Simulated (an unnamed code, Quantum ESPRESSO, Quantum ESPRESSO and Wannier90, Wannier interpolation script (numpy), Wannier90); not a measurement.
**2H PtSe2 monolayer: spin Hall conductivity from Wannier functions**

Wanted: a Wannier model of 2H PtSe2 monolayer with spin–orbit coupling and its spin Hall conductivity.

Main program and level: Quantum ESPRESSO and Wannier90; PBE, plane waves, spinors with spin–orbit coupling; Wannier interpolation.

### 1. The starting structure

The cell holds 3 atoms: 1 Pt and 2 Se. Its edges and angles: a = 3.261 Å, b = 3.261 Å, c = 16.320 Å, α = 90.0°, β = 90.0°, γ = 120.0°. own sheet built from covalent radii, 13 A of vacuum; start for a relaxation. Vacuum lies along c.

 

### 2. Coarse relaxation

The built sheet is only a guess, so atoms and in-plane cell are relaxed first, cheaply: no spin–orbit coupling and a coarse mesh. The height of the cell is held.

Contents of input.yaml:

```yaml
crystal:
  lattice:
    - [3.26144, 0.0, 0.0]
    - [-1.63072, 2.82449, 0.0]
    - [0.0, 0.0, 16.32]
  atoms:
    - { symbol: Pt, position: [0.0, 0.0, 0.5] }
    - { symbol: Se, position: [0.33333333, 0.66666667, 0.60158297] }
    - { symbol: Se, position: [0.33333333, 0.66666667, 0.39841703] }
kpoints:
  mp_grid: { grid: [6, 6, 1] }
scf:
  occupations: { method: fermi_dirac, width: 0.05 }
  max_iter: 100
hamiltonian:
  xc: pbe
relax:
  adjacent_minimum: "off"
  f_tol: 0.05
  max_steps: 40
  cell: { fix: [c, alpha, beta] }
```

Launch:

```console
$ dft run input.yaml --threads 4 --pin off --max-ram 10240MiB --backend cpu --events-out ev --progress --plain --runs-dir out
```

Numbers of over 12 decimals in the logs are rounded to 6 here.

What it wrote:

```text
Engine: dft, x86_64-unknown-linux-gnu
Pseudopotentials: kind: paw
Pseudopotential: Pt, paw, valence charge 18, recommended cutoff 420 eV (normal), Pt.paw
Pseudopotential: Se, paw, valence charge 16, recommended cutoff 420 eV (normal), Se.paw
Functional definition: PBE
  parameter kappa = 0.804
  parameter beta = 0.066725
  exchange = pbe_x(kappa = kappa, mu = beta*pi^2/3)
[...]
F+E_penalty+E_count = -23461.01128486 eV   max|allowed force component| = 4.505e-3 eV/Å   (the final SCF, on the basis selected at the relaxed cell)
  cell:  # Å, volume = 185.2839 Å³
    - [3.620708, 0.0, 0]
    - [-1.810354, 3.135625, 0]
    - [0, 0, 16.32]
  atoms:
    - { symbol: Pt, position: [3.7007434429898756e-17, 3.2895496857430816e-17, 0.5] }
    - { symbol: Se, position: [0.333333, 0.666667, 0.591040] }
    - { symbol: Se, position: [0.333333, 0.666667, 0.408960] }
[key lines of the parts left out:]
SCF converged after 7 iterations
Free energy (F): -23461.011285 eV
Fermi energy:    1.051066 eV
P = ⅓ Tr σ = 0.0221 GPa (0.221 kbar)
```

Elapsed: 4.2 s, on 4 threads of Intel Xeon Platinum 8488C (Sapphire Rapids), shared host; peak memory 0.54 GiB.

Relaxation path:

```
step  energy less that of the first step (eV)  largest force component (eV/Å)  pressure (GPa)  volume (Å³)
   1                                   0.0000                          0.7826            5.07       150.34
   2                                  -0.3244                          0.5724            0.10       165.65
   3                                  -0.4897                          0.1607           -0.13       181.41
   4                                  -0.4948                          0.0126            0.00       184.64
  5*                                  -0.5021                          0.0111            0.08       184.64
   6                                  -0.5022                          0.0045            0.02       185.28
  7*                                  -0.5023                          0.0045            0.02       185.28
```

Relaxation steps marked * repeat the geometry before them on a plane-wave basis chosen anew for their cell, so energy and pressure can jump there.

The run keeps the 12 symmetry operations that it works with, so distortions that break them were not tested.

```
cell as run  before  after   change
      a (Å)   3.261  3.621  +11.0 %
      b (Å)   3.261  3.621  +11.0 %
```

The atoms that moved most (Å, along periodic axes as changes of fractional coordinates times the final cell, across vacuum about the mean position):

```
atom     dx     dy      dz  length
 Se2  0.000  0.000  -0.172   0.172
 Se3  0.000  0.000   0.172   0.172
```

Final coordinates:

```cif
data_structure
_symmetry_space_group_name_H-M 'P 1'
_symmetry_Int_Tables_number 1
_cell_length_a 3.6207
_cell_length_b 3.6207
_cell_length_c 16.3200
_cell_angle_alpha 90.000
_cell_angle_beta 90.000
_cell_angle_gamma 120.000
_cell_volume 185.28
loop_
_atom_site_label
_atom_site_type_symbol
_atom_site_fract_x
_atom_site_fract_y
_atom_site_fract_z
_atom_site_occupancy
Pt1 Pt 0.00000 0.00000 0.50000 1
Se2 Se 0.33333 0.66667 0.59104 1
Se3 Se 0.33333 0.66667 0.40896 1
```

### 3. Relaxation

A finer mesh and a tighter force limit finish the relaxation; a new start also renews the basis for the changed cell.

Contents of input.yaml:

```yaml
crystal:
  lattice:
    - [3.6207080262, 0.0, 0.0]
    - [-1.8103540131, 3.1356251304, 0.0]
    - [0.0, 0.0, 16.32]
  atoms:
    - { symbol: Pt, position: [0.0, 0.0, 0.5] }
    - { symbol: Se, position: [0.3333333333, 0.6666666667, 0.5910400283] }
    - { symbol: Se, position: [0.3333333333, 0.6666666667, 0.4089599717] }
kpoints:
  mp_grid: { grid: [8, 8, 1] }
scf:
  occupations: { method: fermi_dirac, width: 0.05 }
  max_iter: 100
hamiltonian:
  xc: pbe
relax:
  adjacent_minimum: "off"
  f_tol: 0.01
  max_steps: 60
  cell: { fix: [c, alpha, beta] }
```

What it wrote:

```text
[...]
Crystal: 3 atoms, lattice volume = 185.284 Å³
Basis set: ecut = 420 eV, 3583 PW (Γ), exchange–correlation on 50×50×240 points (8 copies of the dense FFT grid, shifted against one another)
Bands: 30, of which v1, the nominal top of the filled ones, is band 25 counted from 1 (24 counted from 0)
Symmetry: 12 space group operations
[...]
k-points: 10 of 64 (time reversal used)
[...]
P = ⅓ Tr σ = -0.0148 GPa (-0.148 kbar)
--- Relaxed structure (3 steps of the walk, 3 accepted, 1 SCFs on fresh bases) ---
[...]
cell:  # Å, volume = 188.5066 Å³
    - [3.652060, 1.7403799220720933e-18, 0]
    - [-1.826030, 3.162777, 0]
    - [0, 0, 16.32]
  atoms:
    - { symbol: Pt, position: [0, -2.878355989888598e-17, 0.5] }
    - { symbol: Se, position: [0.333333, 0.666667, 0.589530] }
    - { symbol: Se, position: [0.333333, 0.666667, 0.410470] }
[key lines of the parts left out:]
SCF converged after 7 iterations
Free energy (F): -23460.996321 eV
Fermi energy:    1.116749 eV
```

It took 3.3 s on 4 threads; peak memory 0.55 GiB; 11 s of CPU time.

The steps of the relaxation:

```
step  energy less that of the first step (eV)  largest force component (eV/Å)  pressure (GPa)  volume (Å³)
   1                                   0.0000                          0.0698            0.06       185.28
   2                                  -0.0030                          0.0298            0.11       187.72
   3                                  -0.0032                          0.0053           -0.01       188.51
  4*                                  -0.0034                          0.0053           -0.01       188.51
```

Relaxation steps marked * repeat the geometry before them on a plane-wave basis chosen anew for their cell, so energy and pressure can jump there.

Forces are held to the 12 operations that the run works with; a distortion that breaks them can't arise in this run.

```
cell as run  before  after  change
      a (Å)   3.621  3.652  +0.9 %
      b (Å)   3.621  3.652  +0.9 %
```

The atoms that moved most (Å, along periodic axes as changes of fractional coordinates times the final cell, across vacuum about the mean position):

```
atom     dx     dy      dz  length
 Se2  0.000  0.000  -0.025   0.025
 Se3  0.000  0.000   0.025   0.025
```

Final coordinates:

```xyz
3
Lattice="3.6521 0.0000 0.0000 -1.8260 3.1628 0.0000 0.0000 0.0000 16.3200" Properties=species:S:1:pos:R:3
Pt    0.0000    0.0000    8.1600
Se    0.0000    2.1085    9.6211
Se    0.0000    2.1085    6.6989
```

The relaxations use PAW potentials, the runs below norm-conserving ones.

### 4. SCF on spinors

A spin Hall current needs spin–orbit coupling here, so the states are spinors from the start. The run fixes the density and the energy scale for the windows of the Wannier step.

Contents of scf.in:

```
&control
  calculation = 'scf', prefix = 'w', outdir = './tmp', pseudo_dir = './pseudo'
/
&system
  ibrav = 0, nat = 3, ntyp = 2
  ecutwfc = 73
  occupations = 'smearing', smearing = 'mp', degauss = 0.009996
  nbnd = 59
  noncolin = .true., lspinorb = .true.
/
&electrons
  conv_thr = 1e-09, mixing_beta = 0.4, mixing_mode = 'plain', electron_maxstep = 100
/
CELL_PARAMETERS angstrom
 3.65205992 0.00000000 -0.00000000
 -1.82602996 3.16277667 -0.00000000
 -0.00000000 -0.00000000 16.32000000
ATOMIC_SPECIES
 Pt 1.0 Pt.upf
 Se 1.0 Se.upf
ATOMIC_POSITIONS crystal
 Pt -0.00000000 -0.00000000 0.50000000
 Se 0.33333333 0.66666667 0.58952969
 Se 0.33333333 0.66666667 0.41047031
K_POINTS automatic
 5 5 1 0 0 0
```

Launch:

```console
$ OMP_NUM_THREADS=1 mpirun -n 4 pw.x -nk 4 -in scf.in > scf.out
```

What it wrote:

```text
[excerpt: banner, timings and solver notes left out]
Program PWSCF v.7.5 starts
     bravais-lattice index     =            0
     lattice parameter (alat)  =       6.9014  a.u.
     unit-cell volume          =    1272.1056 (a.u.)^3
     number of atoms/cell      =            3
     number of atomic types    =            2
     number of electrons       =        50.00
     number of Kohn-Sham states=           59
     kinetic-energy cutoff     =      73.0000  Ry
     charge density cutoff     =     292.0000  Ry
     scf convergence threshold =      1.0E-09
     mixing beta               =       0.4000
     number of iterations used =            8  plain     mixing
     Exchange-correlation= PBE
                           (   1   4   3   4   0   0   0)
     Non magnetic calculation with spin-orbit
     celldm(1)=   6.901393  celldm(2)=   0.000000  celldm(3)=   0.000000
     celldm(4)=   0.000000  celldm(5)=   0.000000  celldm(6)=   0.000000
     crystal axes: (cart. coord. in units of alat)
               a(1) = (   1.000000   0.000000  -0.000000 )
               a(2) = (  -0.500000   0.866025  -0.000000 )
               a(3) = (  -0.000000  -0.000000   4.468711 )
     reciprocal axes: (cart. coord. in units 2 pi/alat)
               b(1) = (  1.000000  0.577350  0.000000 )
               b(2) = (  0.000000  1.154701  0.000000 )
               b(3) = (  0.000000  0.000000  0.223778 )
     PseudoPot. # 1 for Pt read from file:
     ./pseudo/Pt.upf
     Pseudo is Norm-conserving + core correction, Zval = 18.0
     Generated using ONCVPSP code by D. R. Hamann
     PseudoPot. # 2 for Se read from file:
     ./pseudo/Se.upf
     Pseudo is Norm-conserving + core correction, Zval = 16.0
     Generated using ONCVPSP code by D. R. Hamann
     atomic species   valence    mass     pseudopotential
     Pt               18.00     1.00000     Pt( 1.00)
     Se               16.00     1.00000     Se( 1.00)
     12 Sym. Ops. (no inversion) found
   Cartesian axes
     site n.     atom                  positions (alat units)
         1        Pt     tau(   1) = (   0.0000000  -0.0000000   2.2343555  )
         2        Se     tau(   2) = (  -0.0000000   0.5773503   2.6344378  )
         3        Se     tau(   3) = (  -0.0000000   0.5773503   1.8342732  )
     number of k points=     5  Methfessel-Paxton smearing, width (Ry)=  0.0100
                       cart. coord. in units 2pi/alat
        k(    1) = (   0.0000000   0.0000000   0.0000000), wk =   0.0400000
[... cut ...]
    -5.3035  -5.3035  -4.1972  -4.1972  -3.8878  -3.8878  -3.7617  -3.7617
    -2.6614  -2.6614  -1.9813  -1.9813  -1.2210  -1.2210  -0.4790  -0.4790
     0.0087   0.0087   2.0264   2.0264   2.5104   2.5105   4.5826   4.5826
     6.7622   6.7623   7.4650
          k = 0.2000 0.3464 0.0000 ( 13403 PWs)   bands (ev):
   -97.5849 -97.5849 -62.8775 -62.8774 -48.0604 -48.0512 -47.9501 -47.9360
   -47.9196 -47.9145 -47.9143 -47.9089 -47.8951 -47.8898 -47.8164 -47.7968
   -47.0290 -47.0286 -47.0284 -47.0266 -47.0184 -47.0181 -47.0166 -47.0156
   -47.0147 -47.0137 -47.0097 -47.0070 -13.0460 -13.0120 -11.8404 -11.8318
    -4.9684  -4.9469  -4.4020  -4.2429  -4.0527  -3.9804  -3.5365  -3.3455
    -2.8387  -2.7761  -2.4594  -2.0338  -1.0267  -0.9211  -0.5102  -0.4500
     0.2900   0.5831   1.2730   1.4051   2.3816   2.5179   5.7134   5.7796
     6.8151   6.8338   7.3103
          k = 0.2000 0.5774 0.0000 ( 13376 PWs)   bands (ev):
   -97.5849 -97.5849 -62.8780 -62.8778 -48.0662 -48.0519 -47.9501 -47.9231
   -47.9199 -47.9195 -47.9121 -47.9093 -47.8937 -47.8884 -47.8299 -47.7963
   -47.0289 -47.0286 -47.0279 -47.0261 -47.0191 -47.0186 -47.0171 -47.0152
   -47.0142 -47.0134 -47.0099 -47.0060 -12.7187 -12.6564 -11.7019 -11.6871
    -5.1268  -5.0702  -4.7976  -4.6451  -4.0209  -3.8304  -3.1839  -3.0639
    -2.8241  -2.7162  -2.4607  -2.0917  -1.8042  -1.5649  -1.3973  -1.1936
    -0.1347   0.5363   1.8128   1.8638   2.3906   2.4317   5.0543   5.1803
     6.9245   7.2542   8.3221
     the Fermi energy is     1.2242 ev
!    total energy              =    -746.46578764 Ry
     estimated scf accuracy    <          1.4E-10 Ry
     smearing contrib. (-TS)   =      -0.00031797 Ry
     internal energy E=F+TS    =    -746.46546967 Ry
     The total energy is F=E-TS. E is the sum of the following terms:
     one-electron contribution =   -2450.04611361 Ry
     hartree contribution      =    1218.84255245 Ry
     xc contribution           =    -144.36759819 Ry
     ewald contribution        =     629.10568968 Ry
     convergence has been achieved in  11 iterations
     XML data file, charge density, pseudopotentials, collected wavefunctions
     Called by init_run:
     Called by electrons:
     Called by c_bands:
     Called by *egterg:
     Called by h_psi:
     General routines
     Parallel routines
=------------------------------------------------------------------------------=
   JOB DONE.
=------------------------------------------------------------------------------=
=------------------------------------------------------------------------------=
   JOB DONE.
=------------------------------------------------------------------------------=
```

This step gave:

```yaml
fermi_energy: 1.224 eV
```

The run, held to time reversal, converged; its Fermi energy lies at 1.22 eV on this program's zero.

### 5. States along a path

A path that lies mostly off the mesh serves as the test of the interpolation.

Contents of bands.in:

```
&control
  calculation = 'bands', prefix = 'w', outdir = './tmp', pseudo_dir = './pseudo', verbosity = 'low'
/
&system
  ibrav = 0, nat = 3, ntyp = 2
  ecutwfc = 73
  occupations = 'smearing', smearing = 'mp', degauss = 0.009996
  nbnd = 59
  noncolin = .true., lspinorb = .true.
/
&electrons
  conv_thr = 1e-09, mixing_beta = 0.4, mixing_mode = 'plain', electron_maxstep = 100, diago_full_acc = .true.
/
CELL_PARAMETERS angstrom
 3.65205992 0.00000000 -0.00000000
 -1.82602996 3.16277667 -0.00000000
 -0.00000000 -0.00000000 16.32000000
ATOMIC_SPECIES
 Pt 1.0 Pt.upf
 Se 1.0 Se.upf
ATOMIC_POSITIONS crystal
 Pt -0.00000000 -0.00000000 0.50000000
 Se 0.33333333 0.66666667 0.58952969
 Se 0.33333333 0.66666667 0.41047031
K_POINTS crystal_b
4
 0.00000000 0.00000000 0.00000000 10
 0.50000000 -0.00000000 -0.00000000 10
 0.33333333 0.33333333 -0.00000000 10
 0.00000000 0.00000000 0.00000000 10
```

Launch:

```console
$ OMP_NUM_THREADS=1 mpirun -n 4 pw.x -nk 4 -in bands.in > bands.out
```

What it wrote:

```text
[excerpt: banner, timings and solver notes left out]
[banner, memory and clock lines left out]
     bravais-lattice index     =            0
     lattice parameter (alat)  =       6.9014  a.u.
     unit-cell volume          =    1272.1056 (a.u.)^3
     number of atoms/cell      =            3
     number of atomic types    =            2
     number of electrons       =        50.00
     number of Kohn-Sham states=           59
     kinetic-energy cutoff     =      73.0000  Ry
     charge density cutoff     =     292.0000  Ry
     Exchange-correlation= PBE
[...]
-47.9212 -47.9212 -47.9087 -47.9087 -47.8918 -47.8918 -47.7927 -47.7927
   -47.0297 -47.0297 -47.0275 -47.0275 -47.0175 -47.0175 -47.0150 -47.0150
   -47.0123 -47.0123 -47.0103 -47.0103 -13.8418 -13.8418 -12.1871 -12.1871
    -5.1291  -5.1291  -4.1752  -4.1752  -3.5042  -3.5042  -3.4415  -3.4415
    -2.7689  -2.7689  -1.1895  -1.1895  -0.2493  -0.2493   1.5566   1.5566
     1.7982   1.7982   2.0108   2.0108   2.1030   2.1030   3.7395   3.7395
     5.4461   5.4461   5.6938
     XML data file, pseudopotentials, collected wavefunctions
```

Hardware: 4 MPI ranks.

### 6. Non-self-consistent run

This interface needs every point of a uniform mesh, without symmetry, and many empty states for the outer window.

Contents of nscf.in:

```
&control
  calculation = 'nscf', prefix = 'w', outdir = './tmp', pseudo_dir = './pseudo', verbosity = 'low'
/
&system
  ibrav = 0, nat = 3, ntyp = 2
  ecutwfc = 73
  occupations = 'smearing', smearing = 'mp', degauss = 0.009996
  nbnd = 122
  noncolin = .true., lspinorb = .true.
  nosym = .true., noinv = .true.
/
&electrons
  conv_thr = 1e-09, mixing_beta = 0.4, mixing_mode = 'plain', electron_maxstep = 100, diago_full_acc = .true.
/
CELL_PARAMETERS angstrom
 3.65205992 0.00000000 -0.00000000
 -1.82602996 3.16277667 -0.00000000
 -0.00000000 -0.00000000 16.32000000
ATOMIC_SPECIES
 Pt 1.0 Pt.upf
 Se 1.0 Se.upf
ATOMIC_POSITIONS crystal
 Pt -0.00000000 -0.00000000 0.50000000
 Se 0.33333333 0.66666667 0.58952969
 Se 0.33333333 0.66666667 0.41047031
K_POINTS crystal
16
 0.0000000000 0.0000000000 0.0000000000 0.06250000
 0.0000000000 0.2500000000 0.0000000000 0.06250000
 0.0000000000 0.5000000000 0.0000000000 0.06250000
 ... (the rest of the uniform mesh)
```

Launch:

```console
$ OMP_NUM_THREADS=1 mpirun -n 4 pw.x -nk 4 -in nscf.in > nscf.out
```

What it wrote:

```text
[excerpt: banner, timings and solver notes left out]
[banner, memory and clock lines left out]
     bravais-lattice index     =            0
     lattice parameter (alat)  =       6.9014  a.u.
     unit-cell volume          =    1272.1056 (a.u.)^3
     number of atoms/cell      =            3
     number of atomic types    =            2
     number of electrons       =        50.00
     number of Kohn-Sham states=          122
     kinetic-energy cutoff     =      73.0000  Ry
     charge density cutoff     =     292.0000  Ry
[...]
13.8612  13.8743  13.9797  13.9807  14.9206  15.1036  15.4616  15.4628
    16.2920  16.4762  16.8113  16.8887  16.9709  16.9939  17.2789  17.3545
    17.5435  17.5460  18.1502  18.2581  18.2689  18.2897  18.6321  18.6336
    19.2065  19.2308  19.6970  19.7399  20.4790  20.4947  20.6069  20.6202
    20.9350  20.9458
     the Fermi energy is     1.2535 ev
     (compare with:     1.2242 eV, computed in scf)
     XML data file, pseudopotentials, collected wavefunctions
```

Hardware: 4 MPI ranks.

### 7. The interface to Wannier90

Overlaps between neighbouring points give spreads and the position operator; the spin matrices serve the spin current.

Contents of pw2wan.in:

```
&inputpp
  outdir = './tmp', prefix = 'w', seedname = 'w'
  write_mmn = .true., write_amn = .true., write_spn = .true., spn_formatted = .true.
/
```

Launch:

```console
$ OMP_NUM_THREADS=1 mpirun -n 4 pw2wannier90.x -in pw2wan.in > pw2wannier90.out
```

What it wrote:

```text
[excerpt: banner, timings and solver notes left out]
[banner, memory and clock lines left out]
     Reading nscf_save data
     ./tmp/w.save/
     IMPORTANT: XC functional enforced from input :
     Exchange-correlation= PBE
                           (   1   4   3   4   0   0   0)
     Any further DFT definition will be discarded
     Please, verify this is what you really want
     Reading collected, re-writing distributed wavefunctions
      Spin CASE ( non-collinear )
  Wannier mode is: standalone
  -----------------
  *** Reading nnkp
  -----------------
[...]
0.000000   -0.000000    2.234355  2  1  1    1.000000
[... cut ...]
  *** Compute  A projections
  Number of local k points =       16
  AMN calculated
  ---------------
  *** Compute  M
  ---------------
  Number of local k points =       16
  MMN calculated
  ------------------
  *** Compute  Spin
  ------------------
  Number of local k points =       16
  SPIN calculated
  *** Orbital terms are not computed
  *** SHC terms are not computed
  ----------------
  *** Write bands
  ----------------
  *** Plot info is not printed
  *** Parity info is not printed
  ------------
  *** Stop pp
  ------------
     Internal routines:
     Internal routines:
```

(Continued in part 2 of 3.)

[Logs and program files are shortened in this print: banners, set-up blocks, solver, clock and traceback lines can be left out without a mark of their own.]

[Logs are printed without paths, hosts, clocks, repeated set-up lines and the standing remarks that a program may print on its own settings, such as how far it seeks lower states.]

[Hosts, paths, dates, database ids (printed as entryN), source tags and the programs' standing remarks are cut or masked in the printed files.]

[Where a cell is said to come from a database of computed structures, the database is the Materials Project.]

[Lattice constants of own cells that a recipe calls measured were typed without a cited source.]
